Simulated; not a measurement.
# Random alloy of the diamond Si-C (dilute carbon) line, x = 0.0469 (64 atoms): support functions against a reference, part 2 of 3

Aim: test how closely localised support functions follow the reference on random alloy of the diamond Si-C (dilute carbon) line, x = 0.0469 (64 atoms), and at what cost. A setting counts as converged where the r.m.s. difference of forces stays under 1 % of the r.m.s. force.

Kohn-Sham DFT, PBE, PAW (set soft_2), plane waves.

The cell: 61 Si and 3 C. The host structure and its lattice constant were typed by rule, without a check against the phase diagram. Only the Γ point is sampled, in a cell whose shortest periodic width is 11 Å.

So far. Step 4 (Support functions medium): Forces differ from the reference by 0.10 meV/Å r.m.s., 0.014 % of their size, well within a tolerance of 1 %. It took 3.6 times the reference's time (shared host, so rough). The two runs also began from different starting densities, which bears on cycles and time. Step 5 (Support functions low): Forces differ from the reference by 0.19 meV/Å r.m.s., 0.027 % of their size, well within a tolerance of 1 %. It took 3.2 times the reference's time (shared host, so rough).

### Step 6. Support functions high

With localised support functions most steps grow linearly with size, though the diagonalisation grows faster unless the density matrix is cut; this run measures error and cost at this size. Besides, the program derives a nominal cutoff of 420 eV for this run, against the reference's 750.

This step: Kohn-Sham DFT, PBE, PAW (set soft_2), localised support functions (high).

The input, input.yaml:

```yaml
crystal:
  lattice:
    - [10.75949, 0.0, 0.0]
    - [0.0, 10.75949, 0.0]
    - [0.0, 0.0, 10.75949]
  atoms:
    [... the 64 atom lines of step 2 ...]
kpoints:
  mp_grid: { grid: [1, 1, 1] }
hamiltonian:
  xc: pbe
scf:
  occupations: { method: fixed }
  eigensolver: { kind: { support_functions: { accuracy: high } } }
  max_iter: 150
output:
  forces: true
  eigenvalues: true
```

The run is started by

```bash
> dft run input.yaml --threads 4 --pin off --max-ram 8192MiB --backend cpu --events-out ev --progress --plain --runs-dir out
```

Numbers of over 12 decimals in the logs are rounded to 6 here.

The log of the run:

```text
[...]
Crystal: 64 atoms, lattice volume = 1245.590 Å³
Basis set: ecut = 420 eV, 24303 PW (Γ), exchange–correlation on 180×180×180 points (8 copies of the dense FFT grid, shifted against one another)
Bands: 154, of which v1, the nominal top of the filled ones, is band 128 counted from 1 (127 counted from 0)
Symmetry: 1 space group operations
k-points: 1
[...]
SCF iter   1: F=—  HF=-39513.808156 eV  |F-HF|=—  |Δ(HF+E_count)|=         —  Δρ=4.23e-2  dr2=2.69e1  ethr=1.00e-1
[...]
SCF iter  12: F=—  HF=-39520.048161 eV  |F-HF|=—  |Δ(HF+E_count)|=   1.98e-6  Δρ=1.54e-6  dr2=4.93e-8  ethr=6.40e-11  κ⁻¹=1.5e-6(r=7)
SCF iter  13: F=-39520.048162 eV  HF=-39520.048162 eV  |F-HF|=1.33e-9  |Δ(HF+E_count)|=   1.12e-6  Δρ=3.37e-7  dr2=3.33e-9  ethr=1.93e-11
SCF 1 converged in 13 iterations: F = -39520.048164 eV  dr2 = 3.33e-9
[...]
SCF converged after 13 iterations
[...]
Free energy (F): -39520.048164 eV
[...]
Internal energy: -39520.048164 eV  (E = F + TS)
E sigma→0 (E₀):  -39520.048164 eV
Fermi energy:    6.313307 eV
[...]
Σ components = -39520.048164   (vs F -39520.048164, Δ=0.00e0)
--- Forces (eV/Å), atoms counted from 1 ---
  atom   1  Si    -0.80828855     0.23411344    -0.17971398
  atom   2  Si     0.55344059    -0.17099697     0.45149691
  atom   3  Si    -1.81002984     1.60728240    -1.58235586
  atom   4  Si    -0.11782351    -0.01581845     0.50171397
[...]
atom  64  Si    -0.03334030    -0.09868107     0.00616092
  max |Σ_I F_I| component: 2.47e-5 eV/Å
--- Band table (eV) ---
[...]
```

Elapsed: 4 min, on 4 threads of Arm Neoverse V1, shared host; peak memory 6 GiB.

Keys that differ from the reference: basis.ecutwfc removed, support_functions.accuracy = "high" and scf.max_iter = 150.

Forces differ from the reference by 0.009 meV/Å r.m.s., 0.0013 % of their size, well within a tolerance of 1 %; the energy by -0.057 meV/atom. It took 18 times the reference's time (shared host, so rough). The two runs also began from different starting densities, which bears on cycles and time.

### Step 7. Support functions medium, radius 3.91 Å

The radius confines each support function; a larger one gives more freedom and more work per atom. Besides, the program derives a nominal cutoff of 420 eV for this run, against the reference's 750.

This step: Kohn-Sham DFT, PBE, PAW (set soft_2), localised support functions (medium).

input.yaml, the sections that differ from step 6:

```yaml
scf:
  occupations: { method: fixed }
  eigensolver: { kind: { support_functions: { accuracy: medium, radius: 3.91 } } }
  max_iter: 150
# crystal, kpoints, hamiltonian, output: as in step 6
```

The log of the run:

```text
[...]
Crystal: 64 atoms, lattice volume = 1245.590 Å³
Basis set: ecut = 420 eV, 24303 PW (Γ), exchange–correlation on 144×144×144 points (8 copies of the dense FFT grid, shifted against one another)
Bands: 154, of which v1, the nominal top of the filled ones, is band 128 counted from 1 (127 counted from 0)
Symmetry: 1 space group operations
k-points: 1
[...]
SCF iter   1: F=—  HF=-39511.025650 eV  |F-HF|=—  |Δ(HF+E_count)|=         —  Δρ=4.24e-2  dr2=2.64e1  ethr=1.00e-1
[...]
SCF iter  10: F=—  HF=-39520.024334 eV  |F-HF|=—  |Δ(HF+E_count)|=   1.75e-3  Δρ=1.08e-5  dr2=2.21e-6  ethr=4.07e-9  κ⁻¹=4.1e-7(r=7)
SCF iter  11: F=-39520.024334 eV  HF=-39520.024334 eV  |F-HF|=5.37e-8  |Δ(HF+E_count)|=   3.49e-7  Δρ=2.37e-6  dr2=1.71e-7  ethr=8.64e-10
SCF 1 converged in 11 iterations: F = -39520.046152 eV  dr2 = 1.71e-7
[...]
SCF converged after 11 iterations
[...]
Free energy (F): -39520.046152 eV
[...]
Internal energy: -39520.046152 eV  (E = F + TS)
E sigma→0 (E₀):  -39520.046152 eV
Fermi energy:    6.313469 eV
[...]
Σ components = -39520.046152   (vs F -39520.046152, Δ=0.00e0)
--- Forces (eV/Å), atoms counted from 1 ---
  atom   1  Si    -0.80844311     0.23407487    -0.17990004
  atom   2  Si     0.55368146    -0.17122876     0.45150223
  atom   3  Si    -1.80997496     1.60751875    -1.58249478
  atom   4  Si    -0.11827087    -0.01588744     0.50173985
[...]
atom  64  Si    -0.03339517    -0.09881521     0.00618311
  max |Σ_I F_I| component: 9.15e-4 eV/Å
--- Band table (eV) ---
[...]
```

Wall time 42 s (4 threads); peak memory 1.9 GiB; 2.7 min of CPU time.

Keys that differ from the reference: basis.ecutwfc removed, support_functions.accuracy = "medium", support_functions.radius = 3.91 and scf.max_iter = 150.

Forces differ from the reference by 0.18 meV/Å r.m.s., 0.025 % of their size, well within a tolerance of 1 %. It took 3.1 times the reference's time (shared host, so rough). The two runs also began from different starting densities, which bears on cycles and time.

### Step 8. Support functions medium, radius 4.23 Å

The radius confines each support function; a larger one gives more freedom and more work per atom. Besides, the program derives a nominal cutoff of 420 eV for this run, against the reference's 750.

input.yaml, the sections that differ from step 7:

```yaml
scf:
  occupations: { method: fixed }
  eigensolver: { kind: { support_functions: { accuracy: medium, radius: 4.23 } } }
  max_iter: 150
# crystal, kpoints, hamiltonian, output: as in step 7
```

The log of the run:

```text
[...]
Crystal: 64 atoms, lattice volume = 1245.590 Å³
Basis set: ecut = 420 eV, 24303 PW (Γ), exchange–correlation on 144×144×144 points (8 copies of the dense FFT grid, shifted against one another)
Bands: 154, of which v1, the nominal top of the filled ones, is band 128 counted from 1 (127 counted from 0)
Symmetry: 1 space group operations
k-points: 1
[...]
SCF iter   1: F=—  HF=-39513.762470 eV  |F-HF|=—  |Δ(HF+E_count)|=         —  Δρ=4.25e-2  dr2=2.66e1  ethr=1.00e-1
[...]
SCF iter   9: F=—  HF=-39520.044787 eV  |F-HF|=—  |Δ(HF+E_count)|=   2.46e-4  Δρ=2.61e-5  dr2=1.31e-5  ethr=6.16e-8  κ⁻¹=7.4e-7(r=7)
SCF iter  10: F=-39520.044980 eV  HF=-39520.044979 eV  |F-HF|=3.56e-7  |Δ(HF+E_count)|=   1.92e-4  Δρ=6.90e-6  dr2=9.20e-7  ethr=5.10e-9
SCF 1 converged in 10 iterations: F = -39520.046154 eV  dr2 = 9.20e-7
[...]
SCF converged after 10 iterations
[...]
Free energy (F): -39520.046154 eV
[...]
Internal energy: -39520.046154 eV  (E = F + TS)
E sigma→0 (E₀):  -39520.046154 eV
Fermi energy:    6.313319 eV
[...]
Σ components = -39520.046154   (vs F -39520.046154, Δ=0.00e0)
--- Forces (eV/Å), atoms counted from 1 ---
  atom   1  Si    -0.80831583     0.23417969    -0.17979408
  atom   2  Si     0.55344238    -0.17103863     0.45153429
  atom   3  Si    -1.81001623     1.60719531    -1.58230903
  atom   4  Si    -0.11781532    -0.01581510     0.50178107
[...]
atom  64  Si    -0.03333973    -0.09869918     0.00616363
  max |Σ_I F_I| component: 2.08e-4 eV/Å
--- Band table (eV) ---
[...]
```

The job ended after 55 s (4 threads; peak memory 2.3 GiB; 3.6 min of CPU time).

Keys that differ from the reference: basis.ecutwfc removed, support_functions.accuracy = "medium", support_functions.radius = 4.23 and scf.max_iter = 150.

Forces differ from the reference by 0.063 meV/Å r.m.s., 0.0088 % of their size, well within a tolerance of 1 %. It took 4.0 times the reference's time (shared host, so rough). The two runs also began from different starting densities, which bears on cycles and time.

### Step 9. Support functions medium, radius 4.51 Å

The radius confines each support function; a larger one gives more freedom and more work per atom. Besides, the program derives a nominal cutoff of 420 eV for this run, against the reference's 750.

input.yaml, the sections that differ from step 8:

```yaml
scf:
  occupations: { method: fixed }
  eigensolver: { kind: { support_functions: { accuracy: medium, radius: 4.51 } } }
  max_iter: 150
# crystal, kpoints, hamiltonian, output: as in step 8
```

The log of the run:

```text
[...]
Crystal: 64 atoms, lattice volume = 1245.590 Å³
Basis set: ecut = 420 eV, 24303 PW (Γ), exchange–correlation on 144×144×144 points (8 copies of the dense FFT grid, shifted against one another)
Bands: 154, of which v1, the nominal top of the filled ones, is band 128 counted from 1 (127 counted from 0)
Symmetry: 1 space group operations
k-points: 1
[...]
SCF iter   1: F=—  HF=-39513.964523 eV  |F-HF|=—  |Δ(HF+E_count)|=         —  Δρ=4.23e-2  dr2=2.67e1  ethr=1.00e-1
[...]
SCF iter  10: F=—  HF=-39520.046033 eV  |F-HF|=—  |Δ(HF+E_count)|=   3.49e-5  Δρ=8.32e-6  dr2=1.29e-6  ethr=5.15e-9  κ⁻¹=4.0e-7(r=7)
SCF iter  11: F=-39520.046056 eV  HF=-39520.046056 eV  |F-HF|=5.87e-8  |Δ(HF+E_count)|=   2.35e-5  Δρ=3.10e-6  dr2=2.08e-7  ethr=5.02e-10
SCF 1 converged in 11 iterations: F = -39520.046154 eV  dr2 = 2.08e-7
[...]
SCF converged after 11 iterations
[...]
Free energy (F): -39520.046154 eV
[...]
Internal energy: -39520.046154 eV  (E = F + TS)
E sigma→0 (E₀):  -39520.046154 eV
Fermi energy:    6.313325 eV
[...]
Σ components = -39520.046154   (vs F -39520.046154, Δ=0.00e0)
--- Forces (eV/Å), atoms counted from 1 ---
  atom   1  Si    -0.80832026     0.23412998    -0.17969034
  atom   2  Si     0.55346658    -0.17101425     0.45153910
  atom   3  Si    -1.81001143     1.60723352    -1.58232510
  atom   4  Si    -0.11778502    -0.01585276     0.50177219
[...]
atom  64  Si    -0.03333076    -0.09869785     0.00615078
  max |Σ_I F_I| component: 2.40e-4 eV/Å
--- Band table (eV) ---
[...]
```

Run time: 66 s. Hardware: 4 threads; peak memory 2.5 GiB; 4.3 min of CPU time.

Keys that differ from the reference: basis.ecutwfc removed, support_functions.accuracy = "medium", support_functions.radius = 4.51 and scf.max_iter = 150.

Forces differ from the reference by 0.046 meV/Å r.m.s., 0.0065 % of their size, well within a tolerance of 1 %. It took 4.8 times the reference's time (shared host, so rough). The two runs also began from different starting densities, which bears on cycles and time.

### Step 10. Support functions medium, radius 4.84 Å

The radius confines each support function; a larger one gives more freedom and more work per atom. Besides, the program derives a nominal cutoff of 420 eV for this run, against the reference's 750.

input.yaml, the sections that differ from step 9:

```yaml
scf:
  occupations: { method: fixed }
  eigensolver: { kind: { support_functions: { accuracy: medium, radius: 4.84 } } }
  max_iter: 150
# crystal, kpoints, hamiltonian, output: as in step 9
```

The log of the run:

```text
[...]
Crystal: 64 atoms, lattice volume = 1245.590 Å³
Basis set: ecut = 420 eV, 24303 PW (Γ), exchange–correlation on 144×144×144 points (8 copies of the dense FFT grid, shifted against one another)
Bands: 154, of which v1, the nominal top of the filled ones, is band 128 counted from 1 (127 counted from 0)
Symmetry: 1 space group operations
k-points: 1
[...]
SCF iter   1: F=—  HF=-39513.782260 eV  |F-HF|=—  |Δ(HF+E_count)|=         —  Δρ=4.23e-2  dr2=2.69e1  ethr=1.00e-1
[...]
SCF iter  10: F=—  HF=-39520.046148 eV  |F-HF|=—  |Δ(HF+E_count)|=   7.19e-6  Δρ=8.65e-6  dr2=1.29e-6  ethr=3.70e-9  κ⁻¹=5.0e-7(r=7)
SCF iter  11: F=-39520.046148 eV  HF=-39520.046148 eV  |F-HF|=2.49e-7  |Δ(HF+E_count)|=   5.56e-7  Δρ=3.83e-6  dr2=4.26e-7  ethr=5.03e-10
SCF 1 converged in 11 iterations: F = -39520.046154 eV  dr2 = 4.26e-7
[...]
SCF converged after 11 iterations
[...]
Free energy (F): -39520.046154 eV
[...]
Internal energy: -39520.046154 eV  (E = F + TS)
E sigma→0 (E₀):  -39520.046154 eV
Fermi energy:    6.313326 eV
[...]
Σ components = -39520.046154   (vs F -39520.046154, Δ=0.00e0)
--- Forces (eV/Å), atoms counted from 1 ---
  atom   1  Si    -0.80831360     0.23413853    -0.17970353
  atom   2  Si     0.55348783    -0.17103259     0.45152387
  atom   3  Si    -1.80997501     1.60717457    -1.58227126
  atom   4  Si    -0.11777603    -0.01585730     0.50179491
[...]
atom  64  Si    -0.03333852    -0.09869120     0.00614891
  max |Σ_I F_I| component: 3.69e-4 eV/Å
--- Band table (eV) ---
[...]
```

Run time: 78 s. Hardware: 4 threads; peak memory 2.8 GiB; 5.1 min of CPU time.

Keys that differ from the reference: basis.ecutwfc removed, support_functions.accuracy = "medium", support_functions.radius = 4.84 and scf.max_iter = 150.

Forces differ from the reference by 0.062 meV/Å r.m.s., 0.0087 % of their size, well within a tolerance of 1 %. It took 5.7 times the reference's time (shared host, so rough). The two runs also began from different starting densities, which bears on cycles and time.

### Step 11. Support functions medium, radius 5.44 Å

The radius confines each support function; a larger one gives more freedom and more work per atom. Besides, the program derives a nominal cutoff of 420 eV for this run, against the reference's 750.

input.yaml, the sections that differ from step 10:

```yaml
scf:
  occupations: { method: fixed }
  eigensolver: { kind: { support_functions: { accuracy: medium, radius: 5.44 } } }
  max_iter: 150
# crystal, kpoints, hamiltonian, output: as in step 10
```

The log of the run:

```text
[...]
Crystal: 64 atoms, lattice volume = 1245.590 Å³
Basis set: ecut = 420 eV, 24303 PW (Γ), exchange–correlation on 144×144×144 points (8 copies of the dense FFT grid, shifted against one another)
Bands: 154, of which v1, the nominal top of the filled ones, is band 128 counted from 1 (127 counted from 0)
Symmetry: 1 space group operations
k-points: 1
[...]
SCF iter   1: F=—  HF=-39513.732822 eV  |F-HF|=—  |Δ(HF+E_count)|=         —  Δρ=4.25e-2  dr2=2.74e1  ethr=1.00e-1
[...]
SCF iter   9: F=—  HF=-39520.046150 eV  |F-HF|=—  |Δ(HF+E_count)|=   2.35e-5  Δρ=1.97e-5  dr2=6.94e-6  ethr=2.05e-8  κ⁻¹=1.1e-6(r=7)
SCF iter  10: F=-39520.046153 eV  HF=-39520.046153 eV  |F-HF|=5.58e-7  |Δ(HF+E_count)|=   2.96e-6  Δρ=6.27e-6  dr2=5.77e-7  ethr=2.71e-9
SCF 1 converged in 10 iterations: F = -39520.046154 eV  dr2 = 5.77e-7
[...]
SCF converged after 10 iterations
[...]
Free energy (F): -39520.046154 eV
[...]
Internal energy: -39520.046154 eV  (E = F + TS)
E sigma→0 (E₀):  -39520.046154 eV
Fermi energy:    6.313265 eV
[...]
Σ components = -39520.046154   (vs F -39520.046154, Δ=0.00e0)
--- Forces (eV/Å), atoms counted from 1 ---
  atom   1  Si    -0.80830771     0.23414400    -0.17972101
  atom   2  Si     0.55350821    -0.17106496     0.45153648
  atom   3  Si    -1.80998484     1.60716291    -1.58228069
  atom   4  Si    -0.11777864    -0.01589497     0.50184852
[...]
atom  64  Si    -0.03333460    -0.09868594     0.00614622
  max |Σ_I F_I| component: 2.87e-4 eV/Å
--- Band table (eV) ---
[...]
```

Wall time 2.3 min (4 threads); peak memory 3.7 GiB.

Keys that differ from the reference: basis.ecutwfc removed, support_functions.accuracy = "medium", support_functions.radius = 5.44 and scf.max_iter = 150.

Forces differ from the reference by 0.066 meV/Å r.m.s., 0.0091 % of their size, well within a tolerance of 1 %. It took 10 times the reference's time (shared host, so rough). The two runs also began from different starting densities, which bears on cycles and time.

### Step 12. Support functions medium, radius 6.05 Å

The radius confines each support function; a larger one gives more freedom and more work per atom. Besides, the program derives a nominal cutoff of 420 eV for this run, against the reference's 750.

input.yaml, the sections that differ from step 11:

```yaml
scf:
  occupations: { method: fixed }
  eigensolver: { kind: { support_functions: { accuracy: medium, radius: 6.05 } } }
  max_iter: 150
# crystal, kpoints, hamiltonian, output: as in step 11
```

The log of the run:

```text
[...]
Crystal: 64 atoms, lattice volume = 1245.590 Å³
Basis set: ecut = 420 eV, 24303 PW (Γ), exchange–correlation on 144×144×144 points (8 copies of the dense FFT grid, shifted against one another)
Bands: 154, of which v1, the nominal top of the filled ones, is band 128 counted from 1 (127 counted from 0)
Symmetry: 1 space group operations
k-points: 1
[...]
SCF iter   1: F=—  HF=-39513.831456 eV  |F-HF|=—  |Δ(HF+E_count)|=         —  Δρ=4.26e-2  dr2=2.76e1  ethr=1.00e-1
[...]
SCF iter  10: F=—  HF=-39520.046153 eV  |F-HF|=—  |Δ(HF+E_count)|=   4.54e-6  Δρ=9.05e-6  dr2=1.40e-6  ethr=3.98e-9  κ⁻¹=3.0e-7(r=7)
SCF iter  11: F=-39520.046153 eV  HF=-39520.046153 eV  |F-HF|=2.16e-8  |Δ(HF+E_count)|=   2.29e-7  Δρ=2.21e-6  dr2=1.30e-7  ethr=5.49e-10
SCF 1 converged in 11 iterations: F = -39520.046155 eV  dr2 = 1.30e-7
[...]
SCF converged after 11 iterations
[...]
Free energy (F): -39520.046155 eV
[...]
Internal energy: -39520.046155 eV  (E = F + TS)
E sigma→0 (E₀):  -39520.046155 eV
Fermi energy:    6.313339 eV
[...]
Σ components = -39520.046155   (vs F -39520.046155, Δ=0.00e0)
--- Forces (eV/Å), atoms counted from 1 ---
  atom   1  Si    -0.80829458     0.23413916    -0.17970522
  atom   2  Si     0.55350810    -0.17107285     0.45149931
  atom   3  Si    -1.80991958     1.60710728    -1.58223708
  atom   4  Si    -0.11777973    -0.01586596     0.50185395
[...]
atom  64  Si    -0.03333318    -0.09869104     0.00613914
  max |Σ_I F_I| component: 2.95e-4 eV/Å
--- Band table (eV) ---
[...]
```

The job ended after 3.5 min (4 threads; peak memory 4.6 GiB; 14 min of CPU time).

Keys that differ from the reference: basis.ecutwfc removed, support_functions.accuracy = "medium", support_functions.radius = 6.05 and scf.max_iter = 150.

Forces differ from the reference by 0.08 meV/Å r.m.s., 0.011 % of their size, well within a tolerance of 1 %. It took 16 times the reference's time (shared host, so rough). The two runs also began from different starting densities, which bears on cycles and time.

### Step 13. All settings compared

Differences are against the plane-wave reference (Kohn-Sham DFT, PBE, PAW (set soft_2), plane waves), whose r.m.s. force component is 0.717 eV/Å. Energies are set beside the reference only for runs with its functional, potentials and electron count. Times are for 4 threads of Arm Neoverse V1, shared host. The reference's time includes the DOS, ELF, the stress and grids, which some other runs skip.

| run | Δ force, r.m.s. (meV/Å) | share of r.m.s. force (%) | Δ energy (meV/atom) | Δ gap (eV) | cycles | time | host memory (GiB) |
| --- | --- | --- | --- | --- | --- | --- | --- |
| reference | - | - | - | - | 8 | 11 s | 1.0 |
| plane waves at 750 eV (750 eV) | 0.1 | 0.014 | -0.397 | 1.0e-4 | 8 | 14 s | 2.1 |

### Step 14. The ladder side by side

Differences are against the run with plane waves at 750 eV (Kohn-Sham DFT, PBE, PAW (set soft_2), plane waves), whose r.m.s. force component is 0.717 eV/Å. Energies are set beside the reference only for runs with its functional, potentials and electron count. Times are for 4 threads of Arm Neoverse V1, shared host.

| run | Δ force, r.m.s. (meV/Å) | share of r.m.s. force (%) | Δ energy (meV/atom) | Δ gap (eV) | cycles | time | host memory (GiB) |
| --- | --- | --- | --- | --- | --- | --- | --- |
| reference | - | - | - | - | 8 | 14 s | 2.1 |
| support functions medium | 0.102 | 0.0142 | -0.0254 | 1.0e-4 | 11 | 49 s | 2.1 |
| support functions low | 0.191 | 0.0267 | -0.0254 | 2.0e-4 | 9 | 44 s | 2.1 |
| support functions high | 0.009 | 0.0013 | -0.0569 | 1.0e-4 | 13 | 4 min | 6.0 |
| support functions medium, radius 3.91 Å | 0.181 | 0.0253 | -0.0254 | 0 | 11 | 42 s | 1.9 |
| support functions medium, radius 4.23 Å | 0.063 | 0.0088 | -0.0254 | 1.0e-4 | 10 | 55 s | 2.3 |
| support functions medium, radius 4.51 Å | 0.046 | 0.0065 | -0.0254 | 1.0e-4 | 11 | 66 s | 2.5 |
| support functions medium, radius 4.84 Å | 0.062 | 0.0087 | -0.0254 | 1.0e-4 | 11 | 78 s | 2.8 |
| support functions medium, radius 5.44 Å | 0.066 | 0.0091 | -0.0254 | 1.0e-4 | 10 | 2.3 min | 3.7 |
| support functions medium, radius 6.05 Å | 0.08 | 0.0111 | -0.0254 | 0 | 11 | 3.5 min | 4.6 |

[end of part 2 of 3]

[Logs are printed without paths, hosts, clocks, repeated set-up lines and the standing remarks that a program may print on its own settings, such as how far it seeks lower states.]

[Hosts, paths, dates, database ids (printed as entryN), source tags and the programs' standing remarks are cut or masked in the printed files.]
